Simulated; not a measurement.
**Al15Os (Os on 6 % of the Al sites, one arrangement): core-level shifts**

Aim: core-level shifts of both metals in Al15Os (Os on 6 % of the Al sites, one arrangement), site by site. Spin–orbit coupling is left out of the bands throughout.

Main program and level: unnamed code; DFT, PBEsol, plane-wave PAW, default files, scalar-relativistic.

**1. Starting point**

The structure is cubic, space group Im-3m (No. 229). Conventional cell: a = 8.058 Å, b = 8.058 Å, c = 8.058 Å, α = 90.00°, β = 90.00°, γ = 90.00°. Nearest to Al lie 11 Al at 2.85 Å and 1 Os at 2.85 Å. Al has 12 Al at 2.85 Å nearest. Os has 12 Al at 2.85 Å nearest. It derives from Al. How the cell was made: random alloy; site: Al; solute: Os; fraction 0.0625; sites picked by the rule 'random', which a small cell need not show; lattice typed at the start. Farther neighbours are not listed.

**2. Relaxing the atoms**

Atoms near a foreign or missing neighbour move off the ideal sites, so they are relaxed first.

input.yaml

```yaml
crystal:
  lattice:
    - [-4.0289904577, 4.0289904577, 4.0289904577]
    - [4.0289904577, -4.0289904577, 4.0289904577]
    - [4.0289904577, 4.0289904577, -4.0289904577]
  atoms:
    - { symbol: Al, position: [0.0, 0.25, 0.75] }
    - { symbol: Al, position: [0.0, 0.5, 0.5] }
    - { symbol: Al, position: [0.0, 0.75, 0.25] }
    - { symbol: Al, position: [0.25, 0.0, 0.75] }
    - { symbol: Al, position: [0.0, 0.0, 0.0] }
    - { symbol: Al, position: [0.25, 0.25, 0.5] }
    - { symbol: Al, position: [0.25, 0.5, 0.25] }
    - { symbol: Al, position: [0.5, 0.75, 0.75] }
    - { symbol: Al, position: [0.25, 0.75, 0.0] }
    - { symbol: Os, position: [0.5, 0.0, 0.5] }
    - { symbol: Al, position: [0.5, 0.25, 0.25] }
    - { symbol: Al, position: [0.75, 0.5, 0.75] }
    - { symbol: Al, position: [0.5, 0.5, 0.0] }
    - { symbol: Al, position: [0.75, 0.75, 0.5] }
    - { symbol: Al, position: [0.75, 0.0, 0.25] }
    - { symbol: Al, position: [0.75, 0.25, 0.0] }
kpoints:
  mp_grid: { grid: [4, 4, 4] }
scf:
  occupations: { method: fermi_dirac, width: 0.08 }
  n_extra_bands: 16
hamiltonian:
  xc: pbesol
  pseudopotentials: { kind: paw }
output:
  forces: true
relax:
  f_tol: 0.04
  max_steps: 35
  cell: {}
```

Run with:

```console
$ dft run input.yaml --threads 4 --pin off --max-ram 14336MiB --backend cpu --events-out ev --progress --plain --runs-dir out
```

Numbers of over 12 decimals in the logs are rounded to 6 here.

Log:

```text
scf.n_extra_bands = 16 over 31 filled bands (N_el = 61.0): the run solves 47 bands
Engine: dft, aarch64-unknown-linux-gnu
Pseudopotentials: kind: paw
Pseudopotential: Al, paw, valence charge 3, recommended cutoff 420 eV (normal), Al.paw
Pseudopotential: Os, paw, valence charge 16, recommended cutoff 420 eV (normal), Os.paw
Functional definition: PBEsol
  exchange = pbesol_x
  correlation = pbesol_c
Crystal: 16 atoms, lattice volume = 261.607 Å³
Basis set: ecut = 420 eV, 5089 PW (Γ), exchange–correlation on 96×96×96 points (8 copies of the dense FFT grid, shifted against one another)
Bands: 47, of which v1, the nominal top of the filled ones, is band 31 counted from 1 (30 counted from 0)
Symmetry: 48 space group operations
Space group: Im-3m (ITA 229), of the structure as read, at distance tolerance 6.4e-5 Å
k-points: 8 of 64
Non-local potential: Al, projectors of the file, l = 0: 2, l = 1: 2, l = 2: 1
Non-local potential: Os, projectors of the file, l = 0: 3, l = 1: 2, l = 2: 2, l = 3: 1
PAW form: soft (Blöchl's): semilocal exchange-correlation on the pseudo side does not see the compensation charge
PAW frozen core: Al, regenerated for the run's functional, and the local potential with it (the file was generated under x = pbe(κ = 0.804, μ = 0.219515), c = pbe(β = 0.066725))
PAW frozen core: Os, regenerated for the run's functional, and the local potential with it (the file was generated under x = pbe(κ = 0.804, μ = 0.219515), c = pbe(β = 0.066725))
PAW one-centre angular grid: Al, 110 points (default); XC on 64 Gauss nodes
PAW one-centre angular grid: Os, 590 points (default); XC on 64 Gauss nodes
Initial density: superposition of atomic densities (neutral atoms: chi_scale 0, normalization atom), corrected by the library's trained network
Initial wavefunctions: pseudopotential atomic-orbital guess
Functional: x = pbesol(κ = 0.804, μ = 0.123457), c = pbesol(β = 0.046)
SCF iter   1: F=—  HF=-19120.054074 eV  |F-HF|=—  |Δ(HF+E_count)|=         —  Δρ=2.86e-3  dr2=2.01e-2  ethr=1.77e-3  ⟨swp⟩=6.4  Hψ=1686  notcnv=0
preconditioner: auto → Kerker (q_TF=auto, 2.140 Å⁻¹)  [metal: Δε(μ)=0.018 eV  Ē_g=6.569 eV  σ=0.080 eV  W_gap=0.06  n_scr=42 (ndim 8)  ℏωp=16.7 eV  f_vac=0.000  D(μ)=7.49/eV (n_scr^D=54)]
SCF iter   2: F=—  HF=-19120.051619 eV  |F-HF|=—  |Δ(HF+E_count)|=   2.45e-3  Δρ=1.62e-3  dr2=7.51e-3  ethr=3.30e-5  ⟨swp⟩=1.1  Hψ=460  notcnv=0  defer=6
SCF iter   3: F=—  HF=-19120.049729 eV  |F-HF|=—  |Δ(HF+E_count)|=   1.89e-3  Δρ=2.69e-4  dr2=3.30e-4  ethr=1.23e-5  ⟨swp⟩=2.2  Hψ=528  notcnv=0  defer=6
SCF iter   4: F=—  HF=-19120.049700 eV  |F-HF|=—  |Δ(HF+E_count)|=   2.90e-5  Δρ=6.49e-5  dr2=1.91e-5  ethr=5.40e-7  ⟨swp⟩=2.1  Hψ=457  notcnv=0  defer=6
SCF iter   5: F=—  HF=-19120.049860 eV  |F-HF|=—  |Δ(HF+E_count)|=   1.61e-4  Δρ=1.58e-5  dr2=1.22e-6  ethr=3.13e-8  ⟨swp⟩=2.1  Hψ=561  notcnv=0  defer=6
SCF iter   6: F=-19120.049860 eV  HF=-19120.049860 eV  |F-HF|=3.22e-8  |Δ(HF+E_count)|=   3.47e-7  Δρ=3.27e-6  dr2=4.19e-8  ethr=1.64e-10  ⟨swp⟩=2.6  Hψ=1248  notcnv=0
SCF 1 converged in 6 iterations: F = -19120.049860 eV  dr2 = 4.19e-8
  greatest PAW one-centre occupation: 1.000 electrons in one spin orbital (limit 2), on the Os atom at site 9 (counted from 0), in its partial waves of l = 0
relax step   1: F+E_penalty+E_count = -19120.04986005 eV  Δ(F+E_penalty+E_count) = +0.000e0 eV  max|allowed force component| = 3.237e-1 eV/Å  Δτ_max = 0.0000 Å  P = -5.042 GPa  Ω = 261.607 Å³  (6 SCF iters, dr2 threshold 1.00e-7 eV, accepted)
Crystal: 16 atoms, lattice volume = 239.963 Å³
Basis set: ecut = 420 eV, 4729 PW (Γ), exchange–correlation on 96×96×96 points (8 copies of the dense FFT grid, shifted against one another)
Initial density: handed on by an earlier stage of this run
Initial wavefunctions: those handed on with the density
iter 1 solved again at ethr=1.76e-4 eV; its pass at ethr=3.10e-3 eV (dr2=1.07e-1 eV) is discarded
SCF iter   1: F=—  HF=-19120.214482 eV  |F-HF|=—  |Δ(HF+E_count)|=         —  Δρ=4.58e-3  dr2=1.09e-1  ethr=1.76e-4  ⟨swp⟩=1.9  Hψ=2071  notcnv=0
preconditioner: auto → Kerker (q_TF=auto, 2.171 Å⁻¹)  [metal: Δε(μ)=0.010 eV  Ē_g=7.060 eV  σ=0.080 eV  W_gap=0.03  n_scr=42 (ndim 8)  ℏωp=17.5 eV  f_vac=0.000  D(μ)=7.43/eV (n_scr^D=54)]
SCF iter   2: F=—  HF=-19120.187118 eV  |F-HF|=—  |Δ(HF+E_count)|=   2.74e-2  Δρ=2.81e-3  dr2=4.79e-2  ethr=1.76e-4  ⟨swp⟩=1.0  Hψ=376  notcnv=0
SCF iter   3: F=—  HF=-19120.171816 eV  |F-HF|=—  |Δ(HF+E_count)|=   1.53e-2  Δρ=2.84e-4  dr2=5.22e-4  ethr=7.85e-5  ⟨swp⟩=2.9  Hψ=565  notcnv=0
SCF iter   4: F=—  HF=-19120.171643 eV  |F-HF|=—  |Δ(HF+E_count)|=   1.73e-4  Δρ=6.59e-5  dr2=1.38e-5  ethr=8.56e-7  ⟨swp⟩=2.2  Hψ=565  notcnv=0
iter 5 did not close the SCF: its close was put off for the readings that it lacked (scf_convergence_deferred on its scf_iter line)
SCF iter   5: F=-19120.171637 eV  HF=-19120.171638 eV  |F-HF|=1.06e-6  |Δ(HF+E_count)|=   4.53e-6  Δρ=2.08e-5  dr2=1.26e-6  ethr=2.26e-8  ⟨swp⟩=2.0  Hψ=625  notcnv=0
SCF iter   6: F=-19120.171638 eV  HF=-19120.171638 eV  |F-HF|=1.26e-8  |Δ(HF+E_count)|=   2.79e-7  Δρ=3.10e-6  dr2=2.64e-8  ethr=2.07e-9  ⟨swp⟩=2.1  Hψ=1200  notcnv=0
SCF 2 converged in 6 iterations: F = -19120.171638 eV  dr2 = 2.64e-8
relax step   2: F+E_penalty+E_count = -19120.17163818 eV  Δ(F+E_penalty+E_count) = -1.218e-1 eV  max|allowed force component| = 3.573e-1 eV/Å  Δτ_max = 0.0712 Å  P = +4.757 GPa  Ω = 239.963 Å³  energy of the carried Pulay correction = +8.979e-3 eV  (6 SCF iters, dr2 threshold 1.60e-6 eV, accepted)
Crystal: 16 atoms, lattice volume = 249.744 Å³
Basis set: ecut = 420 eV, 4897 PW (Γ), exchange–correlation on 96×96×96 points (8 copies of the dense FFT grid, shifted against one another)
iter 1 solved again at ethr=8.05e-5 eV; its pass at ethr=3.10e-3 eV (dr2=4.91e-2 eV) is discarded
SCF iter   1: F=—  HF=-19120.393231 eV  |F-HF|=—  |Δ(HF+E_count)|=         —  Δρ=2.51e-3  dr2=4.97e-2  ethr=8.05e-5  ⟨swp⟩=2.1  Hψ=1914  notcnv=0
preconditioner: auto → Kerker (q_TF=auto, 2.157 Å⁻¹)  [metal: Δε(μ)=0.018 eV  Ē_g=6.812 eV  σ=0.080 eV  W_gap=0.05  n_scr=42 (ndim 8)  ℏωp=17.1 eV  f_vac=0.000  D(μ)=7.26/eV (n_scr^D=54)]
SCF iter   2: F=—  HF=-19120.384642 eV  |F-HF|=—  |Δ(HF+E_count)|=   8.59e-3  Δρ=1.58e-3  dr2=2.12e-2  ethr=8.05e-5  ⟨swp⟩=1.0  Hψ=376  notcnv=0
SCF iter   3: F=—  HF=-19120.379330 eV  |F-HF|=—  |Δ(HF+E_count)|=   5.31e-3  Δρ=1.33e-4  dr2=6.69e-5  ethr=3.47e-5  ⟨swp⟩=2.9  Hψ=556  notcnv=0
SCF iter   4: F=—  HF=-19120.379472 eV  |F-HF|=—  |Δ(HF+E_count)|=   1.41e-4  Δρ=3.54e-5  dr2=4.31e-6  ethr=1.10e-7  ⟨swp⟩=2.6  Hψ=629  notcnv=0
iter 5 did not close the SCF: its close was put off for the readings that it lacked (scf_convergence_deferred on its scf_iter line)
SCF iter   5: F=-19120.379470 eV  HF=-19120.379470 eV  |F-HF|=3.51e-7  |Δ(HF+E_count)|=   1.38e-6  Δρ=1.06e-5  dr2=4.15e-7  ethr=7.07e-9  ⟨swp⟩=2.0  Hψ=613  notcnv=0
SCF iter   6: F=-19120.379470 eV  HF=-19120.379470 eV  |F-HF|=3.46e-9  |Δ(HF+E_count)|=   6.54e-8  Δρ=1.77e-6  dr2=8.24e-9  ethr=6.80e-10  ⟨swp⟩=1.8  Hψ=1047  notcnv=0
SCF 3 converged in 6 iterations: F = -19120.379470 eV  dr2 = 8.24e-9
relax step   3: F+E_penalty+E_count = -19120.37947041 eV  Δ(F+E_penalty+E_count) = -2.078e-1 eV  max|allowed force component| = 5.421e-2 eV/Å  Δτ_max = 0.0382 Å  P = -0.508 GPa  Ω = 249.744 Å³  energy of the carried Pulay correction = +4.827e-3 eV  (6 SCF iters, dr2 threshold 1.60e-6 eV, accepted)
[...]
relax step   4: F+E_penalty+E_count = -19120.38420710 eV  Δ(F+E_penalty+E_count) = -4.737e-3 eV  max|allowed force component| = 4.152e-3 eV/Å  Δτ_max = 0.0065 Å  P = -0.009 GPa  Ω = 248.770 Å³  energy of the carried Pulay correction = +5.233e-3 eV  (6 SCF iters, dr2 threshold 6.46e-7 eV, accepted)
Initial wavefunctions: pseudopotential atomic-orbital guess (no wavefunctions were taken with the density)
iter 1 solved again at ethr=1.11e-7 eV; its pass at ethr=3.10e-3 eV (dr2=6.78e-5 eV) is discarded
SCF iter   1: F=—  HF=-19120.380126 eV  |F-HF|=—  |Δ(HF+E_count)|=         —  Δρ=4.62e-5  dr2=6.82e-7  ethr=1.11e-7  ⟨swp⟩=3.0  Hψ=2581  notcnv=0
preconditioner: auto → Kerker (q_TF=auto, 2.158 Å⁻¹)  [metal: Δε(μ)=0.016 eV  Ē_g=6.844 eV  σ=0.080 eV  W_gap=0.05  n_scr=42 (ndim 8)  ℏωp=17.1 eV  f_vac=0.000  D(μ)=7.27/eV (n_scr^D=54)]
SCF iter   2: F=—  HF=-19120.380243 eV  |F-HF|=—  |Δ(HF+E_count)|=   1.18e-4  Δρ=2.39e-5  dr2=1.61e-7  ethr=1.12e-9  ⟨swp⟩=2.8  Hψ=617  notcnv=0
SCF iter   3: F=—  HF=-19120.380244 eV  |F-HF|=—  |Δ(HF+E_count)|=   2.17e-7  Δρ=1.37e-6  dr2=9.68e-10  ethr=2.64e-10  ⟨swp⟩=3.0  Hψ=616  notcnv=0
iter 4 did not close the SCF: its close was put off for the readings that it lacked (scf_convergence_deferred on its scf_iter line)
SCF iter   4: F=-19120.380244 eV  HF=-19120.380244 eV  |F-HF|=3.27e-11  |Δ(HF+E_count)|=   1.16e-9  Δρ=2.60e-7  dr2=1.22e-10  ethr=1.59e-12  ⟨swp⟩=2.2  Hψ=631  notcnv=0
iter 5 did not close the SCF: its close was put off for the readings that it lacked (scf_convergence_deferred on its scf_iter line)
SCF iter   5: F=-19120.380244 eV  HF=-19120.380244 eV  |F-HF|=0.00e0  |Δ(HF+E_count)|=  3.64e-12  Δρ=2.16e-8  dr2=3.35e-12  ethr=1.00e-12  ⟨swp⟩=1.0  Hψ=376  notcnv=0
SCF iter   6: F=-19120.380244 eV  HF=-19120.380244 eV  |F-HF|=0.00e0  |Δ(HF+E_count)|=    0.00e0  Δρ=5.10e-9  dr2=6.34e-14  ethr=1.00e-12  ⟨swp⟩=2.0  Hψ=908  notcnv=0
SCF 5 converged in 6 iterations: F = -19120.380244 eV  dr2 = 6.34e-14
relax step   5: F+E_penalty+E_count = -19120.38024366 eV  Δ(F+E_penalty+E_count) = +3.963e-3 eV  max|allowed force component| = 4.010e-3 eV/Å  Δτ_max = 0.0000 Å  P = -0.042 GPa  Ω = 248.770 Å³  stress off target by 4.16e-2 GPa  SCF on the basis re-selected at this cell (its energy is not comparable with the rows above)  (6 SCF iters)
basis re-selected at this cell: Δ(F+E_penalty+E_count) = +3.963e-3 eV, ΔP = -0.032 GPa vs the last step (what re-selecting the basis moved, of the pressure what is left beyond the Pulay correction that the steps carried, after the strain that the cell walked since its last selection, with what the two solves' SCF thresholds leave and, on support functions, any second-order correction that the steps lacked; it is no m [...]
SCF converged after 6 iterations
Free energy (F): -19120.380244 eV
Harris-Foulkes:  -19120.380244 eV  (|F-HF|=0.00e0)
Internal energy: -19120.233648 eV  (E = F + TS)
E sigma→0 (E₀):  -19120.306946 eV
Entropy (-TS):   -0.146596 eV (-9.162 meV/atom)
Fermi energy:    9.280892 eV
--- Per-component energies (eV) ---
  E_band       = -103.769700
  E_kinetic    = 917.724389
  E_local      = -2309.634711  (includes V_loc(G=0)·N_el)
  E_nonlocal   = 156.616287
  E_hartree    = 1063.250798
  E_xc         = -861.120574
  E_vxc        = -727.389626  (∫ρ·V_xc dr)
  E_paw        = -15701.900911  (= ΣΔE_a)
  E_vpaw       = -267.587538  (= ΣTr[D̂ρ^β])
  E_aug_tail   = -0.000108  (compensation charges beyond the density's cutoff)
  E_ewald      = -2385.703837
  E_core_change = 0.535018  (= ΣΔE_core)
  E_smearing   = -0.146596  (= −TS)
  E_closure    = -0.000000  (closes the sum)
  Σ components = -19120.380244   (vs F -19120.380244, Δ=0.00e0)
--- Forces (eV/Å), atoms counted from 1 ---
  atom   1  Al    -0.00000000     0.00400950     0.00400950
  atom   2  Al     0.00000000    -0.00000000     0.00000000
  atom   3  Al    -0.00000000    -0.00400950    -0.00400950
  atom   4  Al     0.00400950     0.00000000    -0.00400950
  atom   5  Al     0.00000000    -0.00000000     0.00000000
  atom   6  Al     0.00400950    -0.00400950    -0.00000000
  atom   7  Al    -0.00400950    -0.00000000    -0.00400950
  atom   8  Al    -0.00000000     0.00400950    -0.00400950
  atom   9  Al    -0.00400950    -0.00400950     0.00000000
  atom  10  Os    -0.00000000    -0.00000000    -0.00000000
  atom  11  Al    -0.00000000    -0.00400950     0.00400950
  atom  12  Al     0.00400950     0.00000000     0.00400950
  atom  13  Al     0.00000000     0.00000000     0.00000000
  atom  14  Al    -0.00400950     0.00400950     0.00000000
  atom  15  Al    -0.00400950     0.00000000     0.00400950
  atom  16  Al     0.00400950     0.00400950     0.00000000
  max |Σ_I F_I| component: 3.82e-17 eV/Å
--- Stress (GPa, compression-positive) ---
       -0.041620      -0.000000      -0.000000
        0.000000      -0.041620       0.000000
        0.000000       0.000000      -0.041620
  P = ⅓ Tr σ = -0.0416 GPa (-0.416 kbar)
--- Relaxed structure (4 steps of the walk, 4 accepted, 1 SCFs on fresh bases) ---
  F+E_penalty+E_count = -19120.38024366 eV   max|allowed force component| = 4.010e-3 eV/Å   (the final SCF, on the basis selected at the relaxed cell)
  cell:  # Å, volume = 248.7696 Å³
    - [-3.961982, 3.961982, 3.961982]
    - [3.961982, -3.961982, 3.961982]
    - [3.961982, 3.961982, -3.961982]
  atoms:
    - { symbol: Al, position: [-0.00692943, 0.246535, 0.746535] }
    - { symbol: Al, position: [-2.421901877111896e-19, 0.500000, 0.500000] }
    - { symbol: Al, position: [0.00692943, 0.753465, 0.253465] }
    - { symbol: Al, position: [0.253465, 0.0, 0.746535] }
    - { symbol: Al, position: [-2.421901877111893e-19, -8.342106465607641e-19, -3.7674029199518423e-19] }
    - { symbol: Al, position: [0.253465, 0.246535, 0.500000] }
    - { symbol: Al, position: [0.253465, 0.506929, 0.253465] }
    - { symbol: Al, position: [0.500000, 0.753465, 0.746535] }
    - { symbol: Al, position: [0.253465, 0.753465, 0.00692943] }
    - { symbol: Os, position: [0.500000, -8.342106465607632e-19, 0.500000] }
    - { symbol: Al, position: [0.500000, 0.246535, 0.253465] }
    - { symbol: Al, position: [0.746535, 0.493071, 0.746535] }
    - { symbol: Al, position: [0.500000, 0.500000, -3.7674029199518336e-19] }
    - { symbol: Al, position: [0.746535, 0.753465, 0.500000] }
    - { symbol: Al, position: [0.746535, 0.0, 0.253465] }
    - { symbol: Al, position: [0.746535, 0.246535, -0.00692943] }
```

Run time: 9 s. Hardware: 4 threads of Arm Neoverse V1, shared host; peak memory 0.69 GiB; 31 s of CPU time.

Step by step:

| step | energy less that of the first step (eV) | largest force component (eV/Å) | pressure (GPa) | volume (Å³) |
| --- | --- | --- | --- | --- |
| 1 | 0.0000 | 0.3237 | -5.04 | 261.61 |
| 2 | -0.1218 | 0.3573 | 4.76 | 239.96 |
| 3 | -0.3296 | 0.0542 | -0.51 | 249.74 |
| 4 | -0.3343 | 0.0042 | -0.01 | 248.77 |
| 5* | -0.3304 | 0.0040 | -0.04 | 248.77 |

Relaxation steps marked * repeat the geometry before them on a plane-wave basis chosen anew for their cell, so energy and pressure can jump there.

The run keeps the 48 symmetry operations that it works with, so distortions that break them were not tested.

| conventional cell, symmetrised | before | after | change |
| --- | --- | --- | --- |
| a (Å) | 8.058 | 7.924 | -1.7 % |
| b (Å) | 8.058 | 7.924 | -1.7 % |
| c (Å) | 8.058 | 7.924 | -1.7 % |
| volume (Å³/atom) | 16.35 | 15.55 | -4.9 % |

The atoms that moved most (Å, as changes of fractional coordinates times the final cell):

| atom | dx | dy | dz | length |
| --- | --- | --- | --- | --- |
| Al4 | -0.027 | 0.000 | 0.027 | 0.039 |
| Al15 | 0.027 | 0.000 | -0.027 | 0.039 |
| Al14 | 0.027 | -0.027 | 0.000 | 0.039 |
| Al8 | 0.000 | -0.027 | 0.027 | 0.039 |
| Al11 | 0.000 | 0.027 | -0.027 | 0.039 |
| Al12 | -0.027 | 0.000 | -0.027 | 0.039 |
| Al6 | -0.027 | 0.027 | 0.000 | 0.039 |
| Al16 | -0.027 | -0.027 | 0.000 | 0.039 |

Final coordinates:

```cif
data_structure
_symmetry_space_group_name_H-M 'P 1'
_symmetry_Int_Tables_number 1
_cell_length_a 6.8624
_cell_length_b 6.8624
_cell_length_c 6.8624
_cell_angle_alpha 109.471
_cell_angle_beta 109.471
_cell_angle_gamma 109.471
_cell_volume 248.77
loop_
_atom_site_label
_atom_site_type_symbol
_atom_site_fract_x
_atom_site_fract_y
_atom_site_fract_z
_atom_site_occupancy
Al1 Al 0.99307 0.24654 0.74654 1
Al2 Al 0.00000 0.50000 0.50000 1
Al3 Al 0.00693 0.75346 0.25346 1
Al4 Al 0.25346 0.00000 0.74654 1
Al5 Al 0.00000 0.00000 0.00000 1
Al6 Al 0.25346 0.24654 0.50000 1
Al7 Al 0.25346 0.50693 0.25346 1
Al8 Al 0.50000 0.75346 0.74654 1
Al9 Al 0.25346 0.75346 0.00693 1
Os10 Os 0.50000 0.00000 0.50000 1
Al11 Al 0.50000 0.24654 0.25346 1
Al12 Al 0.74654 0.49307 0.74654 1
Al13 Al 0.50000 0.50000 0.00000 1
Al14 Al 0.74654 0.75346 0.50000 1
Al15 Al 0.74654 0.00000 0.25346 1
Al16 Al 0.74654 0.24654 0.99307 1
```

Numbers from this step:

| Item | Value |
| --- | --- |
| free energy | -19120.3802 eV |
| energy at zero smearing | -19120.3069 eV |
| smearing term TS | 0.1466 eV |
| Fermi energy | 9.281 eV |
| symmetry operations | 48 |
| pressure | -0.04162 GPa |

The relaxation ends with a largest force component of 0.0040 eV/Å and a pressure of -0.04 GPa.

(Continued in part 2 of 3.)

[Logs are printed without paths, hosts, clocks, repeated set-up lines and the standing remarks that a program may print on its own settings, such as how far it seeks lower states.]

[Hosts, paths, dates, database ids (printed as entryN), source tags and the programs' standing remarks are cut or masked in the printed files.]

[Maps of the electrostatic potential energy from the program leave out the sawtooth potential of an applied field or a dipole correction, so their vacuum need not be flat; work functions include it.]
